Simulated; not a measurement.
# Simulated STM of Nb(100)-p(2x2)-In surface alloy

What would an STM show on Nb(100)-p(2x2)-In surface alloy at several biases?

Method: plane-wave DFT, r2SCAN, built-in PAW, in the first sound run; inputs show where later runs differ.

**1. The starting structure**

The cell holds 20 atoms: 19 Nb and 1 In. Cell: a = 6.600 Å, b = 6.600 Å, c = 23.900 Å, α = 90.0°, β = 90.0°, γ = 90.0°. Vacuum lies along c.

**2. Relaxation**

The structure is relaxed first, because levels and dipoles at a surface follow the positions of the outer atoms.

The input, input.yaml:

```yaml
crystal:
  lattice:
    - [6.6, 0.0, 0.0]
    - [0.0, 6.6, 0.0]
    - [0.0, 0.0, 23.9]
  atoms:
    - { symbol: Nb, position: [0.0, 0.0, 0.3556485356] }
    - { symbol: Nb, position: [0.0, 0.5, 0.3556485356] }
    - { symbol: Nb, position: [0.5, 0.0, 0.3556485356] }
    - { symbol: Nb, position: [0.5, 0.5, 0.3556485356] }
    - { symbol: Nb, position: [0.25, 0.25, 0.4246861925] }
    - { symbol: Nb, position: [0.25, 0.75, 0.4246861925] }
    - { symbol: Nb, position: [0.75, 0.25, 0.4246861925] }
    - { symbol: Nb, position: [0.75, 0.75, 0.4246861925] }
    - { symbol: Nb, position: [0.0, 0.0, 0.4937238494] }
    - { symbol: Nb, position: [0.0, 0.5, 0.4937238494] }
    - { symbol: Nb, position: [0.5, 0.0, 0.4937238494] }
    - { symbol: Nb, position: [0.5, 0.5, 0.4937238494] }
    - { symbol: Nb, position: [0.25, 0.25, 0.5627615063] }
    - { symbol: Nb, position: [0.25, 0.75, 0.5627615063] }
    - { symbol: Nb, position: [0.75, 0.25, 0.5627615063] }
    - { symbol: Nb, position: [0.75, 0.75, 0.5627615063] }
    - { symbol: Nb, position: [0.0, 0.0, 0.6317991632] }
    - { symbol: Nb, position: [0.0, 0.5, 0.6317991632] }
    - { symbol: Nb, position: [0.5, 0.0, 0.6317991632] }
    - { symbol: In, position: [0.5, 0.5, 0.6443514644] }
kpoints:
  mp_grid: { grid: [4, 4, 1] }
hamiltonian:
  xc: r2scan
scf:
  occupations: { method: fermi_dirac, width: 0.1 }
  convergence: { dr2_threshold: 1.0e-08 }
efield:
  axis: 3
  dipole_correction: true
  ramp_position: 0.97
  ramp_width: 0.06
relax:
  f_tol: 0.015
  max_steps: 90
  constraints: [{ sites: [0, 1, 2, 3, 4, 5, 6, 7] }]
output:
  write_potential: true
  write_density: true
  volumetric_format: npy
```

Run with:

```bash
dft run input.yaml --threads 4 --pin off --max-ram 12288MiB --backend cpu --events-out ev --progress --plain --runs-dir out
```

Numbers of over 12 decimals in the logs are rounded to 6 here.

Log:

```text
Engine: dft, aarch64-unknown-linux-gnu
Pseudopotentials: kind: paw
Pseudopotential: Nb, paw, valence charge 13, recommended cutoff 500 eV (meta_gga), Nb.paw
Pseudopotential: In, paw, valence charge 13, recommended cutoff 500 eV (meta_gga), In.paw
Functional definition: r2SCAN
  parameter k0 = 0.174
  parameter k1 = 0.065
  parameter a1 = 4.9479
  exchange = r2scan_x(k0 = k0, k1 = k1, a1 = a1)
  correlation = r2scan_c
Crystal: 20 atoms, lattice volume = 1041.084 Å³
Basis set: ecut = 500 eV, 26295 PW (Γ), exchange–correlation on 200×200×720 points (64 copies of the dense FFT grid, shifted against one another)
Bands: 156, of which v1, the nominal top of the filled ones, is band 130 counted from 1 (129 counted from 0)
Symmetry: 8 space group operations
Space group: P4mm (ITA 99), of the structure as read, at distance tolerance 1.0e-4 Å
k-points: 6 of 16
Non-local potential: Nb, projectors of the file, l = 0: 3, l = 1: 2, l = 2: 2, l = 3: 1
Non-local potential: In, projectors of the file, l = 0: 2, l = 1: 2, l = 2: 2, l = 3: 2
PAW form: soft (Blöchl's): semilocal exchange-correlation on the pseudo side does not see the compensation charge
PAW frozen core: Nb, regenerated for the run's functional (the file was generated under x = pbe(κ = 0.804, μ = 0.219515), c = pbe(β = 0.066725))
PAW frozen core: In, regenerated for the run's functional (the file was generated under x = pbe(κ = 0.804, μ = 0.219515), c = pbe(β = 0.066725))
PAW one-centre angular grid: Nb, 590 points (default); XC on 160 Gauss nodes
PAW one-centre angular grid: In, 590 points (default); XC on 289 of its mesh's 2783 points in the sphere
Initial density: superposition of atomic densities (neutral atoms: chi_scale 0, normalization atom), corrected by the library's trained network
Initial wavefunctions: pseudopotential atomic-orbital guess
Functional: x = r2scan, c = r2scan; τ floored in thin density (d = 2e-4 eV/Å³)
SCF iter   1: F=—  HF=-92308.661958 eV  |F-HF|=—  |Δ(HF+E_count)|=         —  Δρ=1.17e-2  dr2=2.01e1  dr2_τ=4.27e-1  ethr=1.77e-3  p=0.024 e·Å  D=4.12e-3 V/Å  ΔV_dip=-0.10 eV  dr2_dipole=3.99e0  V_vac-E_F(+/−)=3.90/4.00 eV  ⟨swp⟩=9.7  Hψ=4577  notcnv=0
efield: sawtooth ramp at fractional position 0.9700 (set: `efield.ramp_position`, or a place that a band, a saddle search or an elastic batch's reference lends), width 0.0600; the density the first Hamiltonian is built on has a dipole p = 0.024 e·Å; the dipole correction subtracts the counter field D = 4.12e-3 V/Å, which shifts the + side's vacuum level by -0.10 eV against the − side's; the planar-averaged density in the ramp window peaks in size at 2.7e-5 e/Å³
preconditioner: auto → LDOS  [metal: Δε(μ)=0.086 eV  Ē_g=4.409 eV  σ=0.100 eV  W_gap=0.21  n_scr=180 (ndim 8)  ℏωp=12.0 eV  f_vac=0.559  D(μ)=20.80/eV (n_scr^D=110)  β→1.0]
SCF iter   2: F=—  HF=-92308.272235 eV  |F-HF|=—  |Δ(HF+E_count)|=   3.90e-1  Δρ=7.30e-3  dr2=7.72e0  dr2_τ=2.98e-1  ethr=1.77e-3  p=-0.068 e·Å  D=-1.18e-2 V/Å  ΔV_dip=0.28 eV  dr2_dipole=1.01e0  V_vac-E_F(+/−)=3.63/3.35 eV  ⟨swp⟩=3.3  Hψ=1608  notcnv=0
SCF iter   3: F=—  HF=-92308.117978 eV  |F-HF|=—  |Δ(HF+E_count)|=   1.54e-1  Δρ=1.44e-3  dr2=1.87e-1  dr2_τ=4.27e-3  ethr=1.77e-3  p=-0.022 e·Å  D=-3.74e-3 V/Å  ΔV_dip=0.09 eV  dr2_dipole=5.78e-2  V_vac-E_F(+/−)=3.73/3.64 eV  ⟨swp⟩=2.3  Hψ=1284  notcnv=0
SCF iter   4: F=—  HF=-92308.132812 eV  |F-HF|=—  |Δ(HF+E_count)|=   1.48e-2  Δρ=5.79e-4  dr2=1.23e-2  dr2_τ=5.35e-4  ethr=7.20e-5  p=-0.029 e·Å  D=-5.04e-3 V/Å  ΔV_dip=0.12 eV  dr2_dipole=4.20e-4  V_vac-E_F(+/−)=3.75/3.63 eV  ⟨swp⟩=1.8  Hψ=1012  notcnv=0
SCF iter   5: F=—  HF=-92308.132271 eV  |F-HF|=—  |Δ(HF+E_count)|=   5.40e-4  Δρ=1.50e-4  dr2=1.52e-3  dr2_τ=6.02e-5  ethr=4.72e-6  p=-0.024 e·Å  D=-4.15e-3 V/Å  ΔV_dip=0.10 eV  dr2_dipole=6.22e-4  V_vac-E_F(+/−)=3.75/3.65 eV  ⟨swp⟩=2.2  Hψ=1257  notcnv=0
SCF iter   6: F=—  HF=-92308.132457 eV  |F-HF|=—  |Δ(HF+E_count)|=   1.86e-4  Δρ=8.80e-5  dr2=5.07e-4  dr2_τ=1.64e-5  ethr=5.86e-7  p=-0.020 e·Å  D=-3.53e-3 V/Å  ΔV_dip=0.08 eV  dr2_dipole=2.15e-4  V_vac-E_F(+/−)=3.75/3.67 eV  ⟨swp⟩=2.0  Hψ=1324  notcnv=0
SCF iter   7: F=—  HF=-92308.132436 eV  |F-HF|=—  |Δ(HF+E_count)|=   2.06e-5  Δρ=2.41e-5  dr2=2.82e-5  dr2_τ=1.26e-6  ethr=1.95e-7  p=-0.017 e·Å  D=-2.99e-3 V/Å  ΔV_dip=0.07 eV  dr2_dipole=1.62e-7  V_vac-E_F(+/−)=3.75/3.68 eV  ⟨swp⟩=2.0  Hψ=1263  notcnv=0
SCF iter   8: F=—  HF=-92308.132443 eV  |F-HF|=—  |Δ(HF+E_count)|=   7.03e-6  Δρ=1.16e-5  dr2=2.84e-6  dr2_τ=3.59e-7  ethr=1.09e-8  p=-0.016 e·Å  D=-2.78e-3 V/Å  ΔV_dip=0.07 eV  dr2_dipole=8.31e-7  V_vac-E_F(+/−)=3.75/3.69 eV  ⟨swp⟩=2.3  Hψ=1350  notcnv=0
SCF iter   9: F=—  HF=-92308.130714 eV  |F-HF|=—  |Δ(HF+E_count)|=   1.73e-3  Δρ=4.63e-6  dr2=1.09e-6  dr2_τ=6.30e-8  ethr=1.09e-9  p=-0.015 e·Å  D=-2.68e-3 V/Å  ΔV_dip=0.06 eV  dr2_dipole=1.12e-7  V_vac-E_F(+/−)=3.75/3.69 eV  ⟨swp⟩=3.0  Hψ=1800  notcnv=0
SCF iter  10: F=—  HF=-92308.130714 eV  |F-HF|=—  |Δ(HF+E_count)|=   8.63e-9  Δρ=1.56e-6  dr2=1.60e-7  dr2_τ=5.44e-9  ethr=4.20e-10  p=-0.015 e·Å  D=-2.66e-3 V/Å  ΔV_dip=0.06 eV  dr2_dipole=3.47e-8  V_vac-E_F(+/−)=3.75/3.69 eV  ⟨swp⟩=2.0  Hψ=1256  notcnv=0
SCF iter  11: F=—  HF=-92308.130714 eV  |F-HF|=—  |Δ(HF+E_count)|=   1.89e-8  Δρ=6.34e-7  dr2=1.32e-8  dr2_τ=3.44e-10  ethr=6.15e-11  p=-0.015 e·Å  D=-2.65e-3 V/Å  ΔV_dip=0.06 eV  dr2_dipole=2.63e-9  V_vac-E_F(+/−)=3.75/3.69 eV  ⟨swp⟩=2.0  Hψ=1304  notcnv=0
SCF iter  12: F=-92308.130714 eV  HF=-92308.130714 eV  |F-HF|=2.92e-9  |Δ(HF+E_count)|=   6.84e-9  Δρ=3.00e-7  dr2=3.79e-9  dr2_τ=1.46e-10  ethr=3.85e-12  p=-0.015 e·Å  D=-2.65e-3 V/Å  ΔV_dip=0.06 eV  dr2_dipole=8.34e-10  V_vac-E_F(+/−)=3.75/3.69 eV  ⟨swp⟩=9.8  Hψ=6413  notcnv=0
SCF 1 converged in 12 iterations: F = -92308.130714 eV  dr2 = 3.79e-9
  greatest PAW one-centre occupation: 1.000 electrons in one spin orbital (limit 2), on the Nb atom at site 7 (counted from 0), in its partial waves of l = 0
relax step   1: F+E_penalty+E_count = -92308.13071411 eV  Δ(F+E_penalty+E_count) = +0.000e0 eV  max|allowed force component| = 2.243e0 eV/Å  Δτ_max = 0.0000 Å  (12 SCF iters, accepted)
Initial density: handed on by an earlier stage of this run
Initial wavefunctions: those handed on with the density
iter 1 solved again at ethr=1.34e-3 eV; its pass at ethr=3.10e-3 eV (dr2=3.48e0 eV) is discarded
SCF iter   1: F=—  HF=-92307.152465 eV  |F-HF|=—  |Δ(HF+E_count)|=         —  Δρ=9.10e-3  dr2=3.97e0  dr2_τ=7.19e0  ethr=1.34e-3  p=-0.015 e·Å  D=-2.65e-3 V/Å  ΔV_dip=0.06 eV  dr2_dipole=5.06e-1  V_vac-E_F(+/−)=3.78/3.72 eV  ⟨swp⟩=1.2  Hψ=3474  notcnv=0
[...]
SCF iter   5: F=—  HF=-92308.888051 eV  |F-HF|=—  |Δ(HF+E_count)|=   3.34e-8  Δρ=1.77e-6  dr2=4.44e-8  dr2_τ=4.23e-9  ethr=3.59e-10  p=-0.016 e·Å  D=-2.79e-3 V/Å  ΔV_dip=0.07 eV  dr2_dipole=5.78e-10  V_vac-E_F(+/−)=3.77/3.70 eV  ⟨swp⟩=2.3  Hψ=1556  notcnv=0
SCF iter   6: F=—  HF=-92308.888051 eV  |F-HF|=—  |Δ(HF+E_count)|=   3.32e-8  Δρ=6.95e-7  dr2=1.16e-8  dr2_τ=9.43e-10  ethr=3.85e-12  p=-0.016 e·Å  D=-2.79e-3 V/Å  ΔV_dip=0.07 eV  dr2_dipole=7.85e-10  V_vac-E_F(+/−)=3.77/3.70 eV  ⟨swp⟩=10.3  Hψ=6737  notcnv=0
SCF iter   7: F=-92308.888051 eV  HF=-92308.888051 eV  |F-HF|=2.47e-10  |Δ(HF+E_count)|=   5.97e-9  Δρ=2.24e-7  dr2=9.52e-10  dr2_τ=6.95e-11  ethr=3.85e-12  p=-0.016 e·Å  D=-2.79e-3 V/Å  ΔV_dip=0.07 eV  dr2_dipole=1.87e-10  V_vac-E_F(+/−)=3.77/3.70 eV  ⟨swp⟩=9.2  Hψ=6169  notcnv=0
SCF 7 converged in 7 iterations: F = -92308.888051 eV  dr2 = 9.52e-10
relax step   7: F+E_penalty+E_count = -92308.88805056 eV  Δ(F+E_penalty+E_count) = -4.590e-5 eV  max|allowed force component| = 8.537e-4 eV/Å  Δτ_max = 0.0025 Å  (7 SCF iters, accepted)
NSCF: frozen V_eff on 6 k-points
the search or the solves at the SCF's close seem to have found levels that the self-consistency loop had missed (the run counts 1). By its estimate they hold under 1e-12 electrons; where the run keeps them, the occupations were computed again with them
iter 1 solved again at ethr=1.00e-12 eV; its pass at ethr=3.10e-3 eV (dr2=1.07e-9 eV) is discarded
SCF iter   1: F=—  HF=-92308.888051 eV  |F-HF|=—  |Δ(HF+E_count)|=         —  Δρ=2.24e-7  dr2=9.52e-10  dr2_τ=6.95e-11  ethr=1.00e-12  p=-0.016 e·Å  D=-2.79e-3 V/Å  ΔV_dip=0.07 eV  dr2_dipole=1.87e-10  V_vac-E_F(+/−)=3.77/3.70 eV  ⟨swp⟩=2.0  Hψ=4435  notcnv=0
efield: sawtooth ramp at fractional position 0.9700 (kept from the solve that this one continues, or follows in the run), width 0.0600; the density the first Hamiltonian is built on has a dipole p = -0.016 e·Å; the dipole correction subtracts the counter field D = -2.79e-3 V/Å, which shifts the + side's vacuum level by +0.07 eV against the − side's; the planar-averaged density in the ramp window peaks in size at 8.7e-7 e/Å³
preconditioner: auto → LDOS  [metal: Δε(μ)=0.005 eV  Ē_g=4.368 eV  σ=0.100 eV  W_gap=0.01  n_scr=180 (ndim 8)  ℏωp=12.0 eV  f_vac=0.561  D(μ)=21.95/eV (n_scr^D=122)  β→1.0]
SCF iter   2: F=-92308.888051 eV  HF=-92308.888051 eV  |F-HF|=3.64e-10  |Δ(HF+E_count)|=   1.19e-9  Δρ=1.32e-7  dr2=4.57e-10  dr2_τ=3.65e-11  ethr=1.00e-12  p=-0.016 e·Å  D=-2.79e-3 V/Å  ΔV_dip=0.07 eV  dr2_dipole=1.39e-11  V_vac-E_F(+/−)=3.77/3.70 eV  ⟨swp⟩=8.2  Hψ=5512  notcnv=0
SCF 8 converged in 2 iterations: F = -92308.888051 eV  dr2 = 4.57e-10
NSCF: frozen V_eff on 6 k-points
the band table was solved once a step of the walk had ended and its energy, with any forces and stress, was formed, with the checks that follow a solve (3752 applications of the Hamiltonian). They found nothing against the state; the energy, forces and stress were not computed again (output.eigenvalues in the input reference)
WARN: The output density's exchange-correlation potential varies sharply where the density is thin. Do not read a vacuum level from v_tot or v_xc, or from such a field of the output density. On a cell that repeats whose density bears no net charge and no dipole along the vacuum's axis use v_es (v_loc + v_h of the components); under efield.dipole_correction with no amplitude use v_es + v_field, which holds any externa [...]
SCF converged after 2 iterations
Free energy (F): -92308.888051 eV
Harris-Foulkes:  -92308.888051 eV  (|F-HF|=3.64e-10)
Internal energy: -92308.155470 eV  (E = F + TS)
E sigma→0 (E₀):  -92308.521760 eV
Entropy (-TS):   -0.732581 eV (-36.629 meV/atom)
Fermi energy:    3.851548 eV
Dipole field:    D = -0.002792 V/Å  (p = -0.016061 e·Å, saw-weighted, corrected)
Work function:   Φ+ = 3.7671 eV   Φ− = 3.7003 eV
Levels:          The Fermi level and band energies are counted from a zero that moves with the ramp; work functions are not
--- Per-component energies (eV) ---
  E_band       = -5082.823865
  E_kinetic    = 7699.551778
  E_local      = -258446.764650  (includes V_loc(G=0)·N_el)
  E_nonlocal   = 2647.415398
  E_hartree    = 124837.332460
  E_xc         = -3405.121170
  E_vxc        = -4577.946326  (∫ρ·V_xc dr)
  E_paw        = -62899.711204  (= ΣΔE_a)
  E_vpaw       = -2370.262164  (= ΣTr[D̂ρ^β])
  E_aug_tail   = 0.000085  (compensation charges beyond the density's cutoff)
  E_vtau       = 290.644640  (kinetic-family band-sum trace: ∫τ·v_τ [+ j·A + Jᵃ·Aᵃ] dr)
  E_efield     = 0.000022  (sawtooth field / dipole correction)
  E_vefield    = -0.125641  (∫n·V_field dr)
  E_ewald      = 97261.832448
  E_core_change = -2.690638  (= ΣΔE_core)
  E_smearing   = -0.732581  (= −TS)
  E_closure    = 0.000000  (closes the sum)
  Σ components = -92308.888051   (vs F -92308.888051, Δ=0.00e0)
--- Forces (eV/Å), atoms counted from 1 ---
  atom   1  Nb    -0.00000000     0.00000000     1.27560877
  atom   2  Nb     0.00000000     0.00000000     1.29999515
  atom   3  Nb    -0.00000000     0.00000000     1.29999515
  atom   4  Nb    -0.00000000     0.00000000     1.15009320
  atom   5  Nb     0.05609987     0.05609987    -1.25703834
  atom   6  Nb     0.05609987    -0.05609987    -1.25703834
  atom   7  Nb    -0.05609987     0.05609987    -1.25703834
  atom   8  Nb    -0.05609987    -0.05609987    -1.25703834
  atom   9  Nb    -0.00000000     0.00000000    -0.00007320
  atom  10  Nb    -0.00000000     0.00000000     0.00076834
  atom  11  Nb    -0.00000000     0.00000000     0.00076834
  atom  12  Nb    -0.00000000     0.00000000     0.00086121
  atom  13  Nb    -0.00020236    -0.00020236     0.00046170
  atom  14  Nb    -0.00020236     0.00020236     0.00046170
  atom  15  Nb     0.00020236    -0.00020236     0.00046170
  atom  16  Nb     0.00020236     0.00020236     0.00046170
  atom  17  Nb     0.00000000     0.00000000     0.00025688
  atom  18  Nb     0.00000000     0.00000000    -0.00071417
  atom  19  Nb    -0.00000000     0.00000000    -0.00071417
  atom  20  In     0.00000000     0.00000000    -0.00050924
  max |Σ_I F_I| component: 2.97e-5 eV/Å
--- Band table (eV; the first three rows and the last of 6) ---
  k-point 0: bands = [... 126 lower, 3.9418, 4.0315, 4.0315, 4.1041, 4.1041, 4.1964, 4.1964, 4.3927, ... 22 higher]
  k-point 1: bands = [... 126 lower, 3.7398, 3.7780, 3.8652, 3.9527, 4.0181, 4.0372, 4.1499, 4.3074, ... 22 higher]
  k-point 2: bands = [... 126 lower, 3.5734, 3.6797, 3.7266, 3.7844, 3.8488, 3.8543, 3.9423, 4.1103, ... 22 higher]
  k-point 5: bands = [... 126 lower, 3.0005, 3.0402, 3.0719, 3.1156, 3.1156, 3.1528, 3.9172, 4.1887, ... 22 higher]
--- Relaxed structure (7 steps of the walk, 6 accepted, 0 SCFs on fresh bases) ---
  F+E_penalty+E_count = -92308.88805056 eV   max|allowed force component| = 8.537e-4 eV/Å
  atoms:
    - { symbol: Nb, position: [0.0, 0.0, 0.3556485356] }
    - { symbol: Nb, position: [0.0, 0.5, 0.3556485356] }
    - { symbol: Nb, position: [0.5, 0.0, 0.3556485356] }
    - { symbol: Nb, position: [0.5, 0.5, 0.3556485356] }
    - { symbol: Nb, position: [0.25, 0.25, 0.424686] }
    - { symbol: Nb, position: [0.25, 0.750000, 0.424686] }
    - { symbol: Nb, position: [0.750000, 0.25, 0.424686] }
    - { symbol: Nb, position: [0.750000, 0.750000, 0.424686] }
    - { symbol: Nb, position: [0, 0.0, 0.489991] }
    - { symbol: Nb, position: [0, 0.5, 0.493880] }
    - { symbol: Nb, position: [0.5, 0.0, 0.493880] }
    - { symbol: Nb, position: [0.5, 0.5, 0.491626] }
    - { symbol: Nb, position: [0.250066, 0.250066, 0.563819] }
    - { symbol: Nb, position: [0.250066, 0.749934, 0.563819] }
    - { symbol: Nb, position: [0.749934, 0.250066, 0.563819] }
    - { symbol: Nb, position: [0.749934, 0.749934, 0.563819] }
    - { symbol: Nb, position: [0, 0.0, 0.617120] }
    - { symbol: Nb, position: [0, 0.5, 0.626038] }
    - { symbol: Nb, position: [0.5, 0.0, 0.626038] }
    - { symbol: In, position: [0.5, 0.5, 0.639901] }
```

Run time: 6 min. Hardware: 4 threads of Arm Neoverse V2, shared host; peak memory 5.5 GiB.

The steps of the relaxation:

| step | energy less that of the first step (eV) | largest force component (eV/Å) |
| --- | --- | --- |
| 1 | 0.0000 | 2.2428 |
| 2 | -0.6752 | 0.7049 |
| 3 | -0.7383 | 0.3946 |
| 4 | -0.7570 | 0.0415 |
| 5 | -0.7573 | 0.0202 |
| 6 | -0.7572 | 0.0407 |
| 7 | -0.7573 | 0.0009 |

Relaxation step 6 was tried and not accepted.

Forces are held to the 8 operations that the run works with; a distortion that breaks them can't arise in this run.

The atoms that moved most (Å):

```
atom     dx     dy      dz  length
Nb17  0.000  0.000  -0.351   0.351
Nb18  0.000  0.000  -0.138   0.138
Nb19  0.000  0.000  -0.138   0.138
In20  0.000  0.000  -0.106   0.106
 Nb9  0.000  0.000  -0.089   0.089
Nb12  0.000  0.000  -0.050   0.050
Nb13  0.000  0.000   0.025   0.025
Nb14  0.000  0.000   0.025   0.025
```

This step gave:

* energy at zero smearing: -92308.5218 eV
* work function, upper face: 3.767 eV
* work function, lower face: 3.700 eV
* dipole along the normal: -0.01606 e·Å
* step between the vacuum levels: 0.06672 eV

The relaxation took 7 steps and lowered the energy by 0.76 eV; the largest force on the free atoms ends at 8.5e-4 eV/Å.

The work function of the upper face is 3.77 eV.

(Continued in part 2 of 3.)

[Logs are printed without paths, hosts, clocks, repeated set-up lines and the standing remarks that a program may print on its own settings, such as how far it seeks lower states.]

[Hosts, paths, dates, database ids (printed as entryN), source tags and the programs' standing remarks are cut or masked in the printed files.]
